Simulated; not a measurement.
**Mg3SiO (built on the sites of a database entry of Ca3SnO): phonon inputs changed**

Aim: a phonon run on Mg3SiO (built on the sites of a database entry of Ca3SnO) at the usual settings, then tests of other inputs against it.

Program: an electronic-structure code. Level of theory: DFT PBE, scalar-relativistic, plane waves, norm-conserving pseudopotentials. Results are calculated unless marked as measured.

The structure was built from a prototype and need not be the compound's stable phase.

## (1) Starting point

It takes space group Pm-3m (No. 221, cubic). The conventional cell has a = 4.222 Å, b = 4.222 Å, c = 4.222 Å, α = 90.00°, β = 90.00°, γ = 90.00°. Mg has 2 O at 2.11 Å and 8 Mg at 2.99 Å and 4 Si at 2.99 Å nearest. Nearest to Si lie 12 Mg at 2.99 Å. Nearest to O lie 6 Mg at 2.11 Å. Farther neighbours and most contacts between anions are not listed.

As a file:

```cif
data_structure
_symmetry_space_group_name_H-M 'P 1'
_symmetry_Int_Tables_number 1
_cell_length_a 4.2217
_cell_length_b 4.2217
_cell_length_c 4.2217
_cell_angle_alpha 90.000
_cell_angle_beta 90.000
_cell_angle_gamma 90.000
_cell_volume 75.24
loop_
_atom_site_label
_atom_site_type_symbol
_atom_site_fract_x
_atom_site_fract_y
_atom_site_fract_z
_atom_site_occupancy
Mg1 Mg 0.00000 0.50000 0.50000 1
Mg2 Mg 0.50000 0.00000 0.50000 1
Mg3 Mg 0.50000 0.50000 0.00000 1
Si4 Si 0.00000 0.00000 0.00000 1
O5 O 0.50000 0.50000 0.50000 1
```

## (2) Linear response at the zone centre

The cell comes from relaxations at this level that are not shown. The zone centre comes first: it holds the modes that light can see, as far as symmetry allows. No field response is asked, since the mesh shows no gap.

input.yaml reads:

```yaml
crystal:
  lattice:
    - [4.2216622333, 0.0, 0.0]
    - [0.0, 4.2216622333, 0.0]
    - [0.0, 0.0, 4.2216622333]
  atoms:
    - { symbol: Mg, position: [0.0, 0.5, 0.5] }
    - { symbol: Mg, position: [0.5, 0.0, 0.5] }
    - { symbol: Mg, position: [0.5, 0.5, 0.0] }
    - { symbol: Si, position: [0.0, 0.0, 0.0] }
    - { symbol: O, position: [0.5, 0.5, 0.5] }
kpoints:
  mp_grid: { grid: [8, 8, 8] }
hamiltonian:
  xc: pbe
  pseudopotentials: { kind: nc }
scf:
  occupations: { method: methfessel_paxton, width: 0.2 }
output:
  eigenvalues: true
phonons:
  method: dfpt
```

Started as:

```bash
> dft run input.yaml --threads 8 --pin off --max-ram 14336MiB --backend cpu --events-out ev --progress --plain --runs-dir out
```

Numbers of over 12 decimals in the logs are rounded to 6 here.

Log:

```text
zone centre: on kpoints.mp_grid the ground state, and the responses unless they are solved on pairs of k-points, stand on 125 of the mesh's 512 k-points, reduced under 8 symmetry operations, with k and −k counted as one. Each operation leaves every solved displacement unchanged or reverses it
Engine: dft, x86_64-unknown-linux-gnu
Pseudopotentials: kind: nc
Pseudopotential: Mg, nc, valence charge 10, recommended cutoff 1142.878222 eV (normal), Mg.nc.paw
Pseudopotential: Si, nc, valence charge 4, recommended cutoff 489.804952 eV (normal), Si.nc.paw
Pseudopotential: O, nc, valence charge 6, recommended cutoff 1240 eV (normal), O.nc.paw
Functional definition: PBE
  parameter kappa = 0.804
  parameter beta = 0.066725
  exchange = pbe_x(kappa = kappa, mu = beta*pi^2/3)
  correlation = pbe_c(beta = beta)
Crystal: 5 atoms, lattice volume = 75.240 Å³
Basis set: ecut = 1240 eV, 7441 PW (Γ), exchange–correlation on 100×100×100 points (8 copies of the dense FFT grid, shifted against one another)
Bands: 25, of which v1, the nominal top of the filled ones, is band 20 counted from 1 (19 counted from 0)
Symmetry: 48 space group operations
k-points: 125 of 512 (irreducible under 8 space group operations)
Non-local potential: Mg, projectors of the file, l = 0: 2, l = 1: 2
Non-local potential: Si, projectors of the file, l = 0: 2, l = 1: 2, l = 2: 2
Non-local potential: O, projectors of the file, l = 0: 2, l = 1: 2, l = 2: 1
Initial density: superposition of atomic densities (chi_scale 0.1, normalization cell, long waves kept (reshape's long-wave potential 0.01 eV rms))
Initial wavefunctions: pseudopotential atomic-orbital guess
Functional: x = pbe(κ = 0.804, μ = 0.219515), c = pbe(β = 0.066725)
SCF iter   1: F=—  HF=-5432.413702 eV  |F-HF|=—  |Δ(HF+E_count)|=         —  Δρ=9.41e-2  dr2=7.91e0  ethr=3.10e-3  ⟨swp⟩=6.1  Hψ=14723  notcnv=0
preconditioner: auto → Resta (q_TF=auto, 2.456 Å⁻¹)  ε∞=4.5  [insulator: Δε(μ)=0.411 eV  Ē_g=9.169 eV  σ=0.200 eV  W_gap=0.75  n_scr=18 (ndim 8)  ℏωp=17.1 eV  f_vac=0.000  D(μ)=0.13/eV (n_scr^D=0)  ε∞_Penn≈4.5]
SCF iter   2: F=—  HF=-5430.884225 eV  |F-HF|=—  |Δ(HF+E_count)|=    1.53e0  S|Δr|=    0.00e0  Δρ=4.09e-2  dr2=9.89e-1  ethr=3.10e-3  ⟨swp⟩=3.6  Hψ=6231  notcnv=0  defer=112
preconditioner: auto → Kerker (q_TF=auto, 2.456 Å⁻¹)  [metal: Δε(μ)=0.078 eV  Ē_g=8.235 eV  σ=0.200 eV  W_gap=0.32  n_scr=18 (ndim 8)  ℏωp=16.0 eV  f_vac=0.000  D(μ)=0.31/eV (n_scr^D=0)]
SCF iter   3: F=—  HF=-5430.708390 eV  |F-HF|=—  |Δ(HF+E_count)|=   1.76e-1  S|Δr|=    0.00e0  Δρ=1.67e-2  dr2=3.48e-1  ethr=2.47e-3  ⟨swp⟩=2.2  Hψ=5181  notcnv=0  defer=88
SCF iter   4: F=—  HF=-5430.646327 eV  |F-HF|=—  |Δ(HF+E_count)|=   6.21e-2  S|Δr|=    0.00e0  Δρ=7.10e-3  dr2=6.88e-2  ethr=8.69e-4  ⟨swp⟩=2.0  Hψ=3395  notcnv=0  defer=88
SCF iter   5: F=—  HF=-5430.629580 eV  |F-HF|=—  |Δ(HF+E_count)|=   1.67e-2  S|Δr|=    0.00e0  Δρ=1.60e-3  dr2=4.58e-3  ethr=1.72e-4  ⟨swp⟩=1.5  Hψ=4193  notcnv=0  defer=82
SCF iter   6: F=—  HF=-5430.628322 eV  |F-HF|=—  |Δ(HF+E_count)|=   1.26e-3  S|Δr|=    0.00e0  Δρ=2.33e-4  dr2=4.87e-5  ethr=1.15e-5  ⟨swp⟩=2.0  Hψ=3782  notcnv=0  defer=82
SCF iter   7: F=—  HF=-5430.628320 eV  |F-HF|=—  |Δ(HF+E_count)|=   1.82e-6  S|Δr|=    0.00e0  Δρ=8.13e-5  dr2=3.09e-6  ethr=1.22e-7  ⟨swp⟩=3.0  Hψ=5573  notcnv=0  defer=82
SCF iter   8: F=—  HF=-5430.627794 eV  |F-HF|=—  |Δ(HF+E_count)|=   5.26e-4  S|Δr|=    0.00e0  Δρ=1.67e-5  dr2=1.47e-7  ethr=7.72e-9  ⟨swp⟩=2.0  Hψ=3949  notcnv=0  defer=82
SCF iter   9: F=—  HF=-5430.627794 eV  |F-HF|=—  |Δ(HF+E_count)|=   1.80e-8  S|Δr|=    0.00e0  Δρ=2.89e-6  dr2=5.93e-9  ethr=3.67e-10  ⟨swp⟩=2.9  Hψ=6119  notcnv=0  defer=82
SCF iter  10: F=—  HF=-5430.627794 eV  |F-HF|=—  |Δ(HF+E_count)|=  5.42e-10  S|Δr|=    0.00e0  Δρ=3.64e-7  dr2=4.38e-11  ethr=1.48e-11  ⟨swp⟩=2.0  Hψ=3669  notcnv=0  defer=82
SCF iter  11: F=-5430.627794 eV  HF=-5430.627794 eV  |F-HF|=1.82e-12  |Δ(HF+E_count)|=  2.73e-11  S|Δr|=    0.00e0  Δρ=8.90e-8  dr2=2.05e-12  ethr=1.00e-12  ⟨swp⟩=11.5  Hψ=18645  notcnv=0
SCF 1 converged in 11 iterations: F = -5430.627794 eV  dr2 = 2.05e-12
DFPT response loops at Γ: preconditioner auto → Kerker (q_TF=auto, 2.456 Å⁻¹) (partly filled bands, converged f_vac=0.000); β = 1.00, the filter's whole step (`scf.mixing.beta` (0.50) is not read by the response loops under this deck's `scf.mixing.preconditioner`; to damp them name `kerker` or `kerker_dos`, under which they read `scf.mixing.beta`, and type it under 1.00, their step now; both keys bind the ground state too); Broyden in place of MSR1
SCF converged after 11 iterations
Stability not checked: this state was not tested for a lower state beside it, because cold or Methfessel-Paxton smearing, or corrected tetrahedra, fill the levels in a way that the test cannot read (fill_not_monotonic; see scf.lower_state_search)
Free energy (F): -5430.627794 eV
Harris-Foulkes:  -5430.627794 eV  (|F-HF|=1.82e-12)
Internal energy: -5430.628513 eV  (E = F + TS)
E sigma→0 (E₀):  -5430.627974 eV
Entropy (-TS):   0.000719 eV (0.144 meV/atom)
Fermi energy:    8.552317 eV
Step filling:    the computed levels leave a gap of 0.0000 eV = 0.0 smearing widths at the electron count; against every level under it full and every level over it empty, smearing changes F+E_penalty+E_count by -0.285 meV and its σ→0 estimate by -0.465 meV
--- Per-component energies (eV) ---
  E_band       = -1003.595665
  E_kinetic    = 3135.552810
  E_local      = -5445.043453  (includes V_loc(G=0)·N_el)
  E_nonlocal   = -1601.487401
  E_hartree    = 1963.388238
  E_xc         = -820.706852
  E_vxc        = -1019.394119  (∫ρ·V_xc dr)
  E_ewald      = -2662.331855
  E_smearing   = 0.000719  (= −TS)
  E_closure    = 0.000000  (closes the sum)
  Σ components = -5430.627794   (vs F -5430.627794, Δ=0.00e0)
--- Band table (eV; the first three rows and the last of 125) ---
  k-point 0: bands = [... 16 lower, 2.3703, 8.0611, 8.0611, 8.0611, 9.1406, 9.1406, 10.1959, 14.2590, ... 1 higher]
  k-point 1: bands = [... 16 lower, 2.3907, 6.9780, 8.0365, 8.0365, 9.2523, 9.7728, 11.0640, 13.7415, ... 1 higher]
  k-point 2: bands = [... 16 lower, 2.4688, 5.6194, 7.9704, 7.9704, 9.5681, 10.4112, 12.9645, 13.0358, ... 1 higher]
  k-point 124: bands = [... 16 lower, 2.0872, 5.1209, 5.1209, 5.1209, 10.2159, 10.2159, 10.2159, 13.0193, ... 1 higher]
--- Phonons (Γ-DFPT): 4 representative perturbations + reference, on 125 of 512 k-points (Σ response iterations 15) ---
  k mesh reduced under 8 symmetry operations, with k and −k counted as one. Each operation leaves every solved displacement unchanged or reverses it
  ASR residual: 1.658e-2 → 0.000e0 eV/Å²; symmetrization residual: 4.149e-5 eV/Å²
  ASR residual per site (eV/Å²): 1.66e-2 1.66e-2 1.66e-2 8.68e-5 1.02e-4
  Γ frequencies (cm⁻¹): 0.00 0.00 0.00 162.01 162.01 162.01 189.75 189.75 189.75 297.48 297.48 297.48 421.78 421.78 421.78
  non-analytic LO–TO correction: not included (Born effective charges unavailable; polar crystals: no LO–TO splitting at Γ)
```

Run time: 32 s. Hardware: 8 threads of AMD EPYC 9R14 (Zen 4), shared host; peak memory 2.9 GiB; 3.9 min of CPU time.

The column dr2 measures how far the density is from self-consistency, as an energy; F and HF (Harris–Foulkes) agree once it is small.

Numbers from this step:

| Item | Value |
| --- | --- |
| volume per atom | 15.05 Å³ |
| gap on the k-mesh | 0 eV |
| sum-rule residual before enforcement | 0.01658 eV/Å² |
| point group | m-3m |
| highest optical mode at the zone centre (no LO-TO term) | 421.8 cm⁻¹ |
| lowest optical zone-centre mode | 162.0 cm⁻¹ |

Patterns of degenerate modes are one choice out of their space. Modes at Γ, with each element's share of the kinetic energy:

```csv
mode,frequency (cm⁻¹),symmetry,Mg %,Si %,O %
1,0.0,acoustic,62,24,14
2,0.0,acoustic,62,24,14
3,0.0,acoustic,62,24,14
4,162.0,T2u,100,0,0
5,162.0,T2u,100,0,0
6,162.0,T2u,100,0,0
7,189.8,T1u,38,59,2
8,189.8,T1u,38,59,2
9,189.8,T1u,38,59,2
10,297.5,T1u,54,15,31
11,297.5,T1u,54,15,31
12,297.5,T1u,54,15,31
13,421.8,T1u,46,1,53
14,421.8,T1u,46,1,53
15,421.8,T1u,46,1,53
```

Displacements in mode 6 (162.0 cm⁻¹), the largest set to 1:
```
Mg1  0.00 -0.26  1.00
Mg2  0.56  0.00 -1.00
Mg3 -0.56  0.26  0.00
Si4  0.00  0.00  0.00
O5   0.00  0.00  0.00
```

Displacements in mode 13 (421.8 cm⁻¹), the largest set to 1:
```
Mg1 -0.74  0.00  0.00
Mg2  0.11  0.00  0.00
Mg3  0.11  0.00  0.00
Si4 -0.12  0.00  0.00
O5   1.00  0.00  0.00
```

Before it was imposed, the acoustic sum rule was missed by 0.017 eV/Å². Small misses are needed for a sound result but don't prove that mesh and cutoff are converged. The lowest optical mode is real, 162 cm⁻¹.

## (3) Response at finite wavevector

Stability and thermal properties need the whole zone. Linear response on a 4×4×4 q mesh gives force constants as far as a supercell of that size would.

input.yaml: that of step 2 with these lines changed.

```diff
@@ -22 +22,8 @@
   method: dfpt
+  qmesh: [4, 4, 4]
+  temperatures: { t_max: 1000, t_step: 50 }
+  qpath:
+    path:
+      - [[0.0, 0.0, 0.0], [0.0, 0.5, 0.0], [0.5, 0.5, 0.0], [0.0, 0.0, 0.0], [0.5, 0.5, 0.5], [0.0, 0.5, 0.0]]
+      - [[0.5, 0.5, 0.5], [0.5, 0.5, 0.0]]
+    npoints: 10
```

Log:

```text
[...]
Crystal: 5 atoms, lattice volume = 75.240 Å³
Basis set: ecut = 1240 eV, 7441 PW (Γ), exchange–correlation on 100×100×100 points (8 copies of the dense FFT grid, shifted against one another)
Bands: 25, of which v1, the nominal top of the filled ones, is band 20 counted from 1 (19 counted from 0)
Symmetry: 48 space group operations
k-points: 35 of 512
[...]
SCF iter   1: F=—  HF=-5432.413663 eV  |F-HF|=—  |Δ(HF+E_count)|=         —  Δρ=9.41e-2  dr2=7.91e0  ethr=3.10e-3  ⟨swp⟩=6.2  Hψ=4126  notcnv=0
[...]
SCF iter  11: F=-5430.627794 eV  HF=-5430.627794 eV  |F-HF|=3.64e-12  |Δ(HF+E_count)|=  2.64e-11  S|Δr|=    0.00e0  Δρ=8.83e-8  dr2=2.10e-12  ethr=1.00e-12  ⟨swp⟩=11.5  Hψ=5211  notcnv=0
SCF 1 converged in 11 iterations: F = -5430.627794 eV  dr2 = 2.10e-12
[...]
iter 1 solved again at ethr=1.84e-7 eV; its pass at ethr=3.10e-3 eV (dr2=7.38e-5 eV) is discarded
SCF iter   1: F=—  HF=-5430.628328 eV  |F-HF|=—  |Δ(HF+E_count)|=         —  Δρ=3.27e-7  dr2=3.06e-11  ethr=1.84e-7  ⟨swp⟩=3.9  Hψ=6988  notcnv=0
eigensolver tolerance schedule: the retry pair's looser diagonalisation over-reported the residual by 2408701.44 of it (diagonalisation noise at an unbounded share of the residual, at the tolerance the schedule requests for it); recorded, not acted on — ethr = c·dr2/N_el stays at c = 1.0e-1
[...]
SCF iter   2: F=—  HF=-5430.627794 eV  |F-HF|=—  |Δ(HF+E_count)|=   5.34e-4  S|Δr|=    0.00e0  Δρ=1.79e-7  dr2=6.48e-12  ethr=1.00e-12  ⟨swp⟩=4.6  Hψ=4740  notcnv=0
SCF iter   3: F=-5430.627794 eV  HF=-5430.627794 eV  |F-HF|=2.73e-12  |Δ(HF+E_count)|=  2.73e-12  S|Δr|=    0.00e0  Δρ=1.06e-7  dr2=2.17e-12  ethr=1.00e-12  ⟨swp⟩=1.0  Hψ=1891  notcnv=0
SCF 2 converged in 3 iterations: F = -5430.627794 eV  dr2 = 2.17e-12
phonons: the bands overlap, so this run is a metal and interpolates without the dipole-dipole term. If the crystal is really an insulator or semiconductor, its LO-TO splitting is missing
NSCF: frozen V_eff on 35 k-points
[...]
DFPT response loops at q = (0, 0, 0) (fractional): preconditioner auto → Kerker (q_TF=auto, 2.456 Å⁻¹) (partly filled bands, converged f_vac=0.000); β = 1.00, the filter's whole step (`scf.mixing.beta` (0.50) is not read by the response loops under this deck's `scf.mixing.preconditioner`; to damp them name `kerker` or `kerker_dos`, under which they read `scf.mixing.beta`, and type it under 1.00, their step now; both keys bind the ground state too); Broyden in place of MSR1
[...]
SCF converged after 11 iterations
[...]
Free energy (F): -5430.627794 eV
[...]
Internal energy: -5430.628513 eV  (E = F + TS)
E sigma→0 (E₀):  -5430.627974 eV
Entropy (-TS):   0.000719 eV (0.144 meV/atom)
Fermi energy:    8.552317 eV
[...]
--- Band table (eV; the first three rows and the last of 35) ---
  k-point 0: bands = [... 16 lower, 2.3703, 8.0611, 8.0611, 8.0611, 9.1406, 9.1406, 10.1959, 14.2590, ... 1 higher]
  k-point 1: bands = [... 16 lower, 2.3907, 6.9780, 8.0365, 8.0365, 9.2523, 9.7728, 11.0640, 13.7415, ... 1 higher]
  k-point 2: bands = [... 16 lower, 2.4688, 5.6194, 7.9704, 7.9704, 9.5681, 10.4112, 12.9645, 13.0358, ... 1 higher]
  k-point 34: bands = [... 16 lower, 2.0872, 5.1209, 5.1209, 5.1209, 10.2159, 10.2159, 10.2159, 13.0193, ... 1 higher]
--- Phonons (Γ-DFPT): 4 representative perturbations + reference (Σ response iterations 11) ---
  ASR residual: 1.650e-2 → 0.000e0 eV/Å²; symmetrization residual: 1.163e-5 eV/Å²
  ASR residual per site (eV/Å²): 1.65e-2 1.65e-2 1.65e-2 7.52e-5 1.47e-4
[...]
--- Phonons (arbitrary-q DFPT): 10 irreducible q on the 4×4×4 mesh ---
  q = [0.0000, 0.0000, 0.0000] (star 1, of the zone-centre solve; hermiticity 2.39e-6, symmetrization 1.58e-14): -0.00 0.00 0.00 162.01 162.01 162.01 189.75 189.75 189.75 297.48 297.48 297.48 421.78 421.78 421.78
  q = [0.0000, 0.0000, 0.2500] (star 6, 9 solved perturbations in 1560 linear systems a pass and spin channel, the states on 200 of 512 k-point pairs; hermiticity 6.08e-7, symmetrization 2.13e-13, the responses' own estimated error 7.7e-5 eV/Å²): 86.87 86.87 140.16 167.80 168.37 168.37 186.71 186.71 261.73 300.32 300.32 336.06 420.76 420.76 445.29
[...]
q = [0.0000, 0.2500, -0.5000] (star 12, 15 solved perturbations on 200 of 512 k-point pairs; hermiticity 5.47e-7, symmetrization 2.41e-13, the responses' own estimated error 8.0e-5 eV/Å²): 81.81 147.14 148.78 158.02 180.95 181.27 194.89 224.89 275.58 279.34 289.95 373.88 412.28 414.53 423.07
[...]
sum rule: each row above includes the acoustic sum rule's correction from the zone centre's row sums; it moved no ω² by more than (13.59 cm⁻¹)²
  mesh force constants: q→R imaginary residual 1.05e-18; ASR residual 1.650e-2 → 0.000e0 eV/Å²; symmetrization residual 5.329e-15 eV/Å²
  interpolated dispersion: 62 rows × 15 modes
  density of states and harmonic sums: on the 16×16×16 q-mesh, interpolated from the force constants of a 4×4×4 supercell (no non-analytic term)
  largest difference from the sums on the solved wave vectors: F 2.41e-2 eV, S 2.83e-5 and C_V 5.60e-6 eV/K
  zero-point energy: 0.230667 eV/cell   skipped modes (ω ≤ 0): 49, of them read as no rigid motion or as one in doubt: 46 (1.846e-1 modes/cell left out, lowest -58.90 cm⁻¹)   left out of the sums: 1.24e-2 of the cell's modes: C_V's classical limit lies that fraction below 3 k_B per atom; for a crystal, a wire or a layer, F and S can be off by more, and a phonons.interpolated_qmesh denser along its periods is the remedy for the sampling
```

Elapsed: 12 min, on 8 threads; peak memory 7.5 GiB; 1.5 h of CPU time.

This step gave:

| Property | Result |
| --- | --- |
| sum-rule residual before enforcement | 0.01650 eV/Å² |
| lowest frequency on the path | -58.90 cm⁻¹ |
| highest frequency on the path or at a solved wavevector | 471 cm⁻¹ |
| lowest mode on the q mesh (acoustic modes at Γ apart) | -58.9 cm⁻¹ |

Frequencies (cm⁻¹) solved at each irreducible wavevector; negative means imaginary. Frequencies by wavevector, by row:

```
q in reciprocal lattice units  star  mode 1  mode 2  mode 3  mode 4  mode 13  mode 14  mode 15
                        0 0 0     1       0       0       0     162    421.8    421.8    421.8
                     0 0 0.25     6    86.9    86.9   140.2   167.8    420.8    420.8    445.3
                     0 0 -0.5     3   126.3   126.3   171.2   171.2    420.6    420.6    457.3
                  0 0.25 0.25    12    89.5   112.6   141.4   165.6    394.9    417.2    446.1
                  0 0.25 -0.5    12    81.8   147.1   148.8     158    412.3    414.5    423.1
                  0 -0.5 -0.5     3   -58.9    70.1   171.3   171.3    368.6    409.7    441.3
               0.25 0.25 0.25     8    94.2    94.2   108.9   195.3    396.1    396.1    450.1
               0.25 0.25 -0.5    12    77.1    92.8   103.3   176.4    383.5    399.5    455.2
               0.25 -0.5 -0.5     6   -54.5    87.9    87.9     186    372.8    372.8    470.6
               -0.5 -0.5 -0.5     1   -52.4   -52.4   -52.4   219.7    380.3    380.3    460.5
```

Symmetry leaves 10 wavevectors to solve. The lowest mode among them, the acoustic zeros apart, lies at q = (0, -0.5, -0.5) and is imaginary, 58.9i cm⁻¹, so the energy falls along it.

(Part 1 of 2 ends here.)

[Logs are printed without paths, hosts, clocks, repeated set-up lines and the standing remarks that a program may print on its own settings, such as how far it seeks lower states.]

[Hosts, paths, dates, database ids (printed as entryN), source tags and the programs' standing remarks are cut or masked in the printed files.]
